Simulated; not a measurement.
## 2H-CrOSe bilayer (AA) in a perpendicular field

What dipole does a perpendicular field induce in the 2H-CrOSe bilayer (AA)? A positive field points along +c.

Method: plane-wave DFT, PBE-D3(BJ), built-in PAW (set soft_1); PAW set soft_1, in the first sound run; inputs show where later runs differ.

## Step 1: The structure

The cell holds 6 atoms: 2 Se, 2 Cr and 2 O. Its edges and angles: a = 2.927 Å, b = 2.927 Å, c = 47.975 Å, α = 90.0°, β = 90.0°, γ = 120.0°. Regions: layer 1: 2H-CrOSe, 3 atoms (1 Se, 1 Cr and 1 O); layer 2: 2H-CrOSe, 3 atoms (1 Se, 1 Cr and 1 O). Vacuum lies along c.

## Step 2: Relaxation

The starting cell is a guess, so the in-plane lattice and the atoms are relaxed first, with the slab cut off from its images along the normal.

Input file input.yaml:

```yaml
crystal:
  lattice:
    - [2.926782, 0.0, 0.0]
    - [-1.463391, 2.5346675633, 0.0]
    - [0.0, 0.0, 47.9749512757]
  atoms:
    - { symbol: Se, position: [0.3333333333, 0.6666666667, 0.4116731643] }
    - { symbol: Cr, position: [0.0, 0.0, 0.4492534327] }
    - { symbol: O, position: [0.3333333333, 0.6666666667, 0.4687336837] }
    - { symbol: Se, position: [0.3333333333, 0.6666666667, 0.5312663163] }
    - { symbol: Cr, position: [0.0, 0.0, 0.5688465847] }
    - { symbol: O, position: [0.3333333333, 0.6666666667, 0.5883268357] }
  periodic: [true, true, false]
kpoints:
  mp_grid: { grid: [12, 12, 1] }
hamiltonian:
  xc: pbe
  dispersion: d3bj
  pseudopotentials: { kind: paw, paw: { folder: soft_1 } }
scf:
  occupations: { method: fermi_dirac, width: 0.05 }
  convergence: { dr2_threshold: 1.0e-09 }
relax:
  f_tol: 0.004
  max_steps: 90
  cell: {}
output:
  write_potential: true
  write_density: true
  volumetric_format: npy
```

Started as:

```
$ dft run input.yaml --threads 4 --pin off --max-ram 6144MiB --backend cpu --events-out ev --progress --plain --runs-dir out
```

Numbers of over 12 decimals in the logs are rounded to 6 here.

Output:

```text
Warning: relax.cell: scf.convergence.dr2_threshold = 1e-9 eV is looser than the 1.75786146917e-10 eV advised for a relaxation that steers and ends on the stress (1e-10 eV for each atom of the cell: 6, times the square of relax.cell.stress_2d_tol = 0.05 N/m over 18.5 Å (the atoms' height at the walk's start and 5 Å past either face), 2.706e-2 GPa, over a crystal's default 0.05). What an SCF threshold leaves in a stress goes as its square root, and in the free energy as the threshold itself, and one threshold admits the most on a small cell: [figures from the program's tests cut] Set scf.convergence.dr2_threshold to 1.75786146917e-10 eV or tighter. [rest of the remark cut]
Engine: dft, x86_64-unknown-linux-gnu
Pseudopotentials: kind: paw
Pseudopotential: Se, paw, valence charge 16, recommended cutoff 420 eV (normal), soft_1/Se.paw
Pseudopotential: Cr, paw, valence charge 14, recommended cutoff 420 eV (normal), soft_1/Cr.paw
Pseudopotential: O, paw, valence charge 6, recommended cutoff 420 eV (normal), soft_1/O.paw
Functional definition: PBE
  parameter kappa = 0.804
  parameter beta = 0.066725
  exchange = pbe_x(kappa = kappa, mu = beta*pi^2/3)
  correlation = pbe_c(beta = beta)
Crystal: 6 atoms, lattice volume = 355.898 Å³
Basis set: ecut = 420 eV, 6893 PW (Γ), exchange–correlation on 40×40×648 points (8 copies of the dense FFT grid, shifted against one another)
Bands: 44, of which v1, the nominal top of the filled ones, is band 36 counted from 1 (35 counted from 0)
Symmetry: 6 space group operations
Space group: P3m1 (ITA 156), of the structure as read, at distance tolerance 7.1e-5 Å
k-points: 19 of 144 (time reversal used)
Non-local potential: Se, projectors of the file, l = 0: 2, l = 1: 2, l = 2: 3, l = 3: 1
Non-local potential: Cr, projectors of the file, l = 0: 3, l = 1: 2, l = 2: 3, l = 3: 1
Non-local potential: O, projectors of the file, l = 0: 2, l = 1: 2, l = 2: 1
PAW form: soft (Blöchl's): semilocal exchange-correlation on the pseudo side does not see the compensation charge
PAW one-centre angular grid: Se, 590 points (default); XC on 64 Gauss nodes
PAW one-centre angular grid: Cr, 590 points (default); XC on 64 Gauss nodes
PAW one-centre angular grid: O, 110 points (default); XC on 64 Gauss nodes
Initial density: superposition of atomic densities (neutral atoms: chi_scale 0, normalization atom)
Initial wavefunctions: pseudopotential atomic-orbital guess
Functional: x = pbe(κ = 0.804, μ = 0.219515), c = pbe(β = 0.066725)
SCF iter   1: F=—  HF=-18840.700525 eV  |F-HF|=—  |Δ(HF+E_count)|=         —  Δρ=1.23e-1  dr2=5.83e1  ethr=3.10e-3  ⟨swp⟩=16.4  Hψ=5434  notcnv=0
preconditioner: auto → Resta (q_TF=auto, 2.090 Å⁻¹)  ε∞=2.6  [insulator: Δε(μ)=0.635 eV  Ē_g=8.766 eV  σ=0.050 eV  W_gap=0.99  n_scr=30 (ndim 8)  ℏωp=11.1 eV  f_vac=0.750  D(μ)=0.01/eV (n_scr^D=0)  ε∞_Penn≈2.6  vacuum switching on, ρ_ref=5.6e-3 e/Å³]
SCF iter   2: F=—  HF=-18862.263430 eV  |F-HF|=—  |Δ(HF+E_count)|=    2.16e1  Δρ=3.03e-1  dr2=4.03e2  ethr=3.10e-3  ⟨swp⟩=5.4  Hψ=2940  notcnv=0  recentre
preconditioner: auto → LDOS  [metal: Δε(μ)=0.048 eV  Ē_g=7.675 eV  σ=0.050 eV  W_gap=0.23  n_scr=30 (ndim 8)  ℏωp=11.8 eV  f_vac=0.752  D(μ)=3.59/eV (n_scr^D=20)  β→1.0]
SCF iter   3: F=—  HF=-18833.778323 eV  |F-HF|=—  |Δ(HF+E_count)|=    2.85e1  Δρ=6.96e-2  dr2=2.09e1  ethr=3.10e-3  ⟨swp⟩=5.1  Hψ=2737  notcnv=0  defer=20
SCF iter   4: F=—  HF=-18833.053446 eV  |F-HF|=—  |Δ(HF+E_count)|=   7.25e-1  Δρ=4.49e-2  dr2=7.18e1  ethr=3.10e-3  ⟨swp⟩=5.8  Hψ=2262  notcnv=0  defer=3  recentre
SCF iter   5: F=—  HF=-18830.631445 eV  |F-HF|=—  |Δ(HF+E_count)|=    2.42e0  Δρ=1.54e-2  dr2=1.24e0  ethr=3.10e-3  ⟨swp⟩=4.8  Hψ=1785  notcnv=0  defer=1
SCF iter   6: F=—  HF=-18831.164571 eV  |F-HF|=—  |Δ(HF+E_count)|=   5.33e-1  Δρ=3.76e-2  dr2=8.99e0  ethr=1.73e-3  ⟨swp⟩=3.6  Hψ=2139  notcnv=0  defer=12  recentre
SCF iter   7: F=—  HF=-18830.471554 eV  |F-HF|=—  |Δ(HF+E_count)|=   6.93e-1  Δρ=7.29e-3  dr2=7.32e-1  ethr=1.73e-3  ⟨swp⟩=3.2  Hψ=1678  notcnv=0  defer=12
SCF iter   8: F=—  HF=-18830.453716 eV  |F-HF|=—  |Δ(HF+E_count)|=   1.78e-2  Δρ=4.20e-3  dr2=1.65e-1  ethr=1.02e-3  ⟨swp⟩=2.1  Hψ=1203  notcnv=0  defer=12
SCF iter   9: F=—  HF=-18830.445981 eV  |F-HF|=—  |Δ(HF+E_count)|=   7.73e-3  Δρ=1.02e-3  dr2=6.36e-3  ethr=2.30e-4  ⟨swp⟩=2.9  Hψ=1333  notcnv=0  defer=12
SCF iter  10: F=—  HF=-18830.446434 eV  |F-HF|=—  |Δ(HF+E_count)|=   4.53e-4  Δρ=2.04e-4  dr2=1.22e-4  ethr=8.83e-6  ⟨swp⟩=2.5  Hψ=1311  notcnv=0  defer=12
SCF iter  11: F=—  HF=-18830.446643 eV  |F-HF|=—  |Δ(HF+E_count)|=   2.09e-4  Δρ=7.45e-5  dr2=4.77e-5  ethr=1.69e-7  ⟨swp⟩=3.4  Hψ=1689  notcnv=0  defer=12
SCF iter  12: F=—  HF=-18830.446594 eV  |F-HF|=—  |Δ(HF+E_count)|=   4.93e-5  Δρ=5.98e-5  dr2=1.86e-5  ethr=6.62e-8  ⟨swp⟩=2.7  Hψ=1137  notcnv=0  defer=12
SCF iter  13: F=—  HF=-18830.446593 eV  |F-HF|=—  |Δ(HF+E_count)|=   8.51e-7  Δρ=1.31e-5  dr2=8.78e-7  ethr=2.58e-8  ⟨swp⟩=2.4  Hψ=1144  notcnv=0  defer=12
SCF iter  14: F=—  HF=-18830.446734 eV  |F-HF|=—  |Δ(HF+E_count)|=   1.41e-4  Δρ=5.42e-6  dr2=1.15e-7  ethr=1.22e-9  ⟨swp⟩=3.1  Hψ=1536  notcnv=0  defer=12
SCF iter  15: F=—  HF=-18830.446734 eV  |F-HF|=—  |Δ(HF+E_count)|=   3.32e-7  Δρ=1.85e-6  dr2=2.78e-8  ethr=1.60e-10  ⟨swp⟩=2.8  Hψ=1557  notcnv=0  defer=12
SCF iter  16: F=—  HF=-18830.446734 eV  |F-HF|=—  |Δ(HF+E_count)|=   1.02e-7  Δρ=5.72e-7  dr2=2.91e-9  ethr=3.87e-11  ⟨swp⟩=2.8  Hψ=1300  notcnv=0  defer=12
SCF iter  17: F=-18830.446735 eV  HF=-18830.446735 eV  |F-HF|=1.09e-8  |Δ(HF+E_count)|=   1.15e-8  Δρ=1.49e-7  dr2=7.57e-11  ethr=1.39e-12  ⟨swp⟩=12.0  Hψ=6188  notcnv=0
SCF 1 converged in 17 iterations: F = -18830.446735 eV  dr2 = 7.57e-11
  greatest PAW one-centre occupation: 1.000 electrons in one spin orbital (limit 2), on the Cr atom at site 4 (counted from 0), in its partial waves of l = 0
relax step   1: F+E_penalty+E_count = -18830.44673451 eV  Δ(F+E_penalty+E_count) = +0.000e0 eV  max|allowed force component| = 1.115e0 eV/Å  Δτ_max = 0.0000 Å  P = -2.756 N/m  Ω = 355.898 Å³  fix = [c, alpha, beta]  reactions: c -0.000 N/m  (17 SCF iters, accepted)
Crystal: 6 atoms, lattice volume = 350.746 Å³
Basis set: ecut = 420 eV, 6833 PW (Γ), exchange–correlation on 40×40×648 points (8 copies of the dense FFT grid, shifted against one another)
Initial density: handed on by an earlier stage of this run
Initial wavefunctions: those handed on with the density
iter 1 solved again at ethr=1.10e-3 eV; its pass at ethr=3.10e-3 eV (dr2=7.90e-1 eV) is discarded
[...]
SCF 3 converged in 13 iterations: F = -18830.538753 eV  dr2 = 1.15e-11
relax step   3: F+E_penalty+E_count = -18830.53875332 eV  Δ(F+E_penalty+E_count) = -2.732e-2 eV  max|allowed force component| = 2.910e-1 eV/Å  Δτ_max = 0.0877 Å  P = +1.842 N/m  Ω = 347.684 Å³  energy of the carried Pulay correction = +2.538e-3 eV  fix = [c, alpha, beta]  reactions: c +0.000 N/m  (13 SCF iters, accepted)
[...]
relax step   4: F+E_penalty+E_count = -18830.53215512 eV  Δ(F+E_penalty+E_count) = +6.598e-3 eV  max|allowed force component| = 5.149e-1 eV/Å  Δτ_max = 0.0366 Å  P = -0.953 N/m  Ω = 349.120 Å³  energy of the carried Pulay correction = +2.090e-3 eV  fix = [c, alpha, beta]  (12 SCF iters, rejected (line search))
[...]
relax step   5: F+E_penalty+E_count = -18830.54421165 eV  Δ(F+E_penalty+E_count) = -5.458e-3 eV  max|allowed force component| = 3.275e-2 eV/Å  Δτ_max = 0.0181 Å  P = +0.140 N/m  Ω = 349.417 Å³  energy of the carried Pulay correction = +1.997e-3 eV  fix = [c, alpha, beta]  reactions: c +0.000 N/m  (11 SCF iters, accepted)
[...]
relax step   6: F+E_penalty+E_count = -18830.54451342 eV  Δ(F+E_penalty+E_count) = -3.018e-4 eV  max|allowed force component| = 1.139e-2 eV/Å  Δτ_max = 0.0242 Å  P = +0.057 N/m  Ω = 349.580 Å³  energy of the carried Pulay correction = +1.946e-3 eV  fix = [c, alpha, beta]  reactions: c +0.000 N/m  (11 SCF iters, accepted)
[...]
relax step   7: F+E_penalty+E_count = -18830.54452781 eV  Δ(F+E_penalty+E_count) = -1.439e-5 eV  max|allowed force component| = 5.791e-3 eV/Å  Δτ_max = 0.0053 Å  P = -0.001 N/m  Ω = 349.670 Å³  energy of the carried Pulay correction = +1.918e-3 eV  fix = [c, alpha, beta]  reactions: c -0.000 N/m  (9 SCF iters, accepted)
[...]
relax step   8: F+E_penalty+E_count = -18830.54452874 eV  Δ(F+E_penalty+E_count) = -9.373e-7 eV  max|allowed force component| = 7.772e-4 eV/Å  Δτ_max = 0.0008 Å  P = +0.001 N/m  Ω = 349.673 Å³  energy of the carried Pulay correction = +1.918e-3 eV  fix = [c, alpha, beta]  reactions: c +0.000 N/m  (7 SCF iters, accepted)
Initial wavefunctions: pseudopotential atomic-orbital guess (no wavefunctions were taken with the density)
iter 1 solved again at ethr=3.08e-7 eV; its pass at ethr=3.10e-3 eV (dr2=2.22e-4 eV) is discarded
SCF iter   1: F=—  HF=-18830.542619 eV  |F-HF|=—  |Δ(HF+E_count)|=         —  Δρ=4.06e-5  dr2=8.99e-7  ethr=3.08e-7  ⟨swp⟩=6.2  Hψ=8661  notcnv=0
SCF iter   2: F=—  HF=-18830.542721 eV  |F-HF|=—  |Δ(HF+E_count)|=   1.02e-4  Δρ=3.70e-5  dr2=4.82e-6  ethr=1.25e-9  ⟨swp⟩=4.2  Hψ=2218  notcnv=0
SCF iter   3: F=—  HF=-18830.542720 eV  |F-HF|=—  |Δ(HF+E_count)|=   8.46e-7  Δρ=2.00e-5  dr2=2.39e-6  ethr=1.25e-9  ⟨swp⟩=2.9  Hψ=1583  notcnv=0
SCF iter   4: F=—  HF=-18830.542721 eV  |F-HF|=—  |Δ(HF+E_count)|=   3.63e-7  Δρ=7.77e-6  dr2=7.70e-7  ethr=1.25e-9  ⟨swp⟩=2.5  Hψ=1191  notcnv=0
SCF iter   5: F=—  HF=-18830.542721 eV  |F-HF|=—  |Δ(HF+E_count)|=   7.19e-8  Δρ=2.59e-6  dr2=5.52e-8  ethr=1.07e-9  ⟨swp⟩=1.2  Hψ=879  notcnv=0
SCF iter   6: F=—  HF=-18830.542721 eV  |F-HF|=—  |Δ(HF+E_count)|=   4.17e-8  Δρ=5.64e-7  dr2=3.14e-9  ethr=7.67e-11  ⟨swp⟩=2.6  Hψ=1278  notcnv=0
SCF iter   7: F=—  HF=-18830.542721 eV  |F-HF|=—  |Δ(HF+E_count)|=   1.96e-8  Δρ=4.17e-7  dr2=1.99e-9  ethr=4.36e-12  ⟨swp⟩=3.1  Hψ=1696  notcnv=0
SCF iter   8: F=-18830.542721 eV  HF=-18830.542721 eV  |F-HF|=2.50e-9  |Δ(HF+E_count)|=   9.45e-9  Δρ=9.57e-8  dr2=1.37e-10  ethr=1.39e-12  ⟨swp⟩=11.3  Hψ=6269  notcnv=0
SCF 9 converged in 8 iterations: F = -18830.542721 eV  dr2 = 1.37e-10
relax step   9: F+E_penalty+E_count = -18830.54272089 eV  Δ(F+E_penalty+E_count) = +1.808e-3 eV  max|allowed force component| = 9.783e-4 eV/Å  Δτ_max = 0.0000 Å  P = -0.037 N/m  Ω = 349.673 Å³  fix = [c, alpha, beta]  reactions: c -0.000 N/m  stress off target by 3.72e-2 N/m on what of the cell is left free  SCF on the basis re-selected at this cell (its energy is not comparable with the rows above)  (8 SCF iters)
basis re-selected at this cell: Δ(F+E_penalty+E_count) = +1.808e-3 eV, ΔP = -0.039 N/m vs the last step (what re-selecting the basis moved, of the pressure what is left beyond the Pulay correction that the steps carried, after the strain that the cell walked since its last selection, with what the two solves' SCF thresholds leave and, on support functions, any second-order correction that the steps lacked; it is no m [...]
WARN: The output density's exchange-correlation potential varies sharply where the density is thin. Do not read a vacuum level from v_tot or v_xc, or from such a field of the output density. On a cell that repeats whose density bears no net charge and no dipole along the vacuum's axis use v_es (v_loc + v_h of the components); under efield.dipole_correction with no amplitude use v_es + v_field, which holds any externa [...]
SCF converged after 8 iterations
Free energy (F): -18830.542721 eV
Harris-Foulkes:  -18830.542721 eV  (|F-HF|=2.50e-9)
Internal energy: -18830.523386 eV  (E = F + TS)
E sigma→0 (E₀):  -18830.533053 eV
Entropy (-TS):   -0.019335 eV (-3.222 meV/atom)
Fermi energy:    -5.184448 eV
--- Per-component energies (eV) ---
  E_band       = -2411.332864
  E_kinetic    = 1164.375255
  E_local      = -549236.410380  (includes V_loc(G=0)·N_el)
  E_nonlocal   = -521.060918
  E_hartree    = 273919.333365
  E_xc         = -546.677044
  E_vxc        = -660.529464  (∫ρ·V_xc dr)
  E_paw        = -7018.990199  (= ΣΔE_a)
  E_vpaw       = -996.377760  (= ΣTr[D̂ρ^β])
  E_aug_tail   = 0.002683  (compensation charges beyond the density's cutoff)
  E_ewald      = 263410.411919
  E_disp       = -1.508067  (pairwise vdW)
  E_smearing   = -0.019335  (= −TS)
  E_closure    = -0.000000  (closes the sum)
  Σ components = -18830.542721   (vs F -18830.542721, Δ=0.00e0)
--- Forces (eV/Å), atoms counted from 1 ---
  atom   1  Se     0.00000000    -0.00000000    -0.00047015
  atom   2  Cr    -0.00000000     0.00000000     0.00097845
  atom   3  O      0.00000000    -0.00000000    -0.00039230
  atom   4  Se     0.00000000    -0.00000000    -0.00053568
  atom   5  Cr    -0.00000000     0.00000000     0.00044420
  atom   6  O      0.00000000    -0.00000000    -0.00002367
  max |Σ_I F_I| component: 8.60e-7 eV/Å
--- 2D stress c σ (N/m, compression-positive) ---
       -0.037202       0.000000      -0.000000
        0.000000      -0.037202      -0.000000
       -0.000000      -0.000000      -0.000000
  P = ½ c Tr σ = -0.0372 N/m
--- Band table (eV; the first three rows and the last of 19) ---
  k-point 0: bands = [... 32 lower, -6.4815, -6.4815, -5.1840, -4.9260, -3.7902, -3.7902, -3.5216, -3.5216, ... 4 higher]
  k-point 1: bands = [... 32 lower, -6.6767, -6.5537, -5.2888, -5.0348, -3.8389, -3.7606, -3.5790, -3.4942, ... 4 higher]
  k-point 2: bands = [... 32 lower, -6.8855, -6.7040, -5.6375, -5.3865, -4.1861, -4.0169, -3.7833, -3.6544, ... 4 higher]
  k-point 18: bands = [... 32 lower, -8.1005, -7.5347, -6.4096, -6.2810, -5.2364, -5.1456, -4.1886, -3.9955, ... 4 higher]
  the weakly bound empty levels are not read free of the cell's end (no_gap_told)
--- Relaxed structure (8 steps of the walk, 7 accepted, 1 SCFs on fresh bases) ---
  F+E_penalty+E_count = -18830.54272089 eV   max|allowed force component| = 9.783e-4 eV/Å   (the final SCF, on the basis selected at the relaxed cell)
  cell:  # Å, volume = 349.6733 Å³
    - [2.901073, 0, 0]
    - [-1.450536, 2.512403, 0]
    - [0, 0, 47.9749512757]
  atoms:
    - { symbol: Se, position: [0.333333, 0.666667, 0.411341] }
    - { symbol: Cr, position: [-3.9668313012198204e-18, -3.700743415524896e-17, 0.447074] }
    - { symbol: O, position: [0.333333, 0.666667, 0.468336] }
    - { symbol: Se, position: [0.333333, 0.666667, 0.532804] }
    - { symbol: Cr, position: [1.4847791348273753e-19, -3.700743415524894e-17, 0.568928] }
    - { symbol: O, position: [0.333333, 0.666667, 0.589617] }
```

The job ended after 3.8 min (4 threads of AMD EPYC 7571, shared host; peak memory 0.91 GiB).

Step by step:

```csv
step,energy less that of the first step (eV),largest force component (eV/Å),volume (Å³)
1,0.0000,1.1149,355.90
2,-0.0647,0.6274,350.75
3,-0.0920,0.2910,347.68
4,-0.0854,0.5149,349.12
5,-0.0975,0.0328,349.42
6,-0.0978,0.0114,349.58
7,-0.0978,0.0058,349.67
8,-0.0978,0.0008,349.67
9*,-0.0960,0.0010,349.67
```

Relaxation steps marked * repeat the geometry before them on a plane-wave basis chosen anew for their cell, so energy and pressure can jump there. Relaxation step 4 was tried and not accepted.

Forces are held to the 6 operations that the run works with; a distortion that breaks them can't arise in this run.

```csv
cell as run,before,after,change
a (Å),2.927,2.901,-0.9 %
b (Å),2.927,2.901,-0.9 %
```

The atoms that moved most (Å, along periodic axes as changes of fractional coordinates times the final cell, across vacuum about the mean position):

```csv
atom,dx,dy,dz,length
Cr2,0.000,0.000,-0.105,0.105
Se4,0.000,0.000,0.074,0.074
O6,0.000,0.000,0.062,0.062
O3,0.000,0.000,-0.019,0.019
Se1,0.000,0.000,-0.016,0.016
```

Final coordinates:

```xyz
6
Lattice="2.9011 0.0000 0.0000 -1.4505 2.5124 0.0000 0.0000 0.0000 47.9750" Properties=species:S:1:pos:R:3
Se    0.0000    1.6749   19.7341
Cr    0.0000    0.0000   21.4483
O     0.0000    1.6749   22.4684
Se    0.0000    1.6749   25.5612
Cr    0.0000    0.0000   27.2943
O     0.0000    1.6749   28.2869
```

This step gave:

| Quantity | Value |
| --- | --- |
| energy at zero smearing | -18830.5331 eV |

The lattice constant a goes from 2.927 to 2.901 Å.

(Continued in part 2 of 4.)

[Logs are printed without paths, hosts, clocks, repeated set-up lines and the standing remarks that a program may print on its own settings, such as how far it seeks lower states.]

[Hosts, paths, dates, database ids (printed as entryN), source tags and the programs' standing remarks are cut or masked in the printed files.]

[Maps of the electrostatic potential energy from the program leave out the sawtooth potential of an applied field or a dipole correction, so their vacuum need not be flat; planar profiles and work functions include it.]
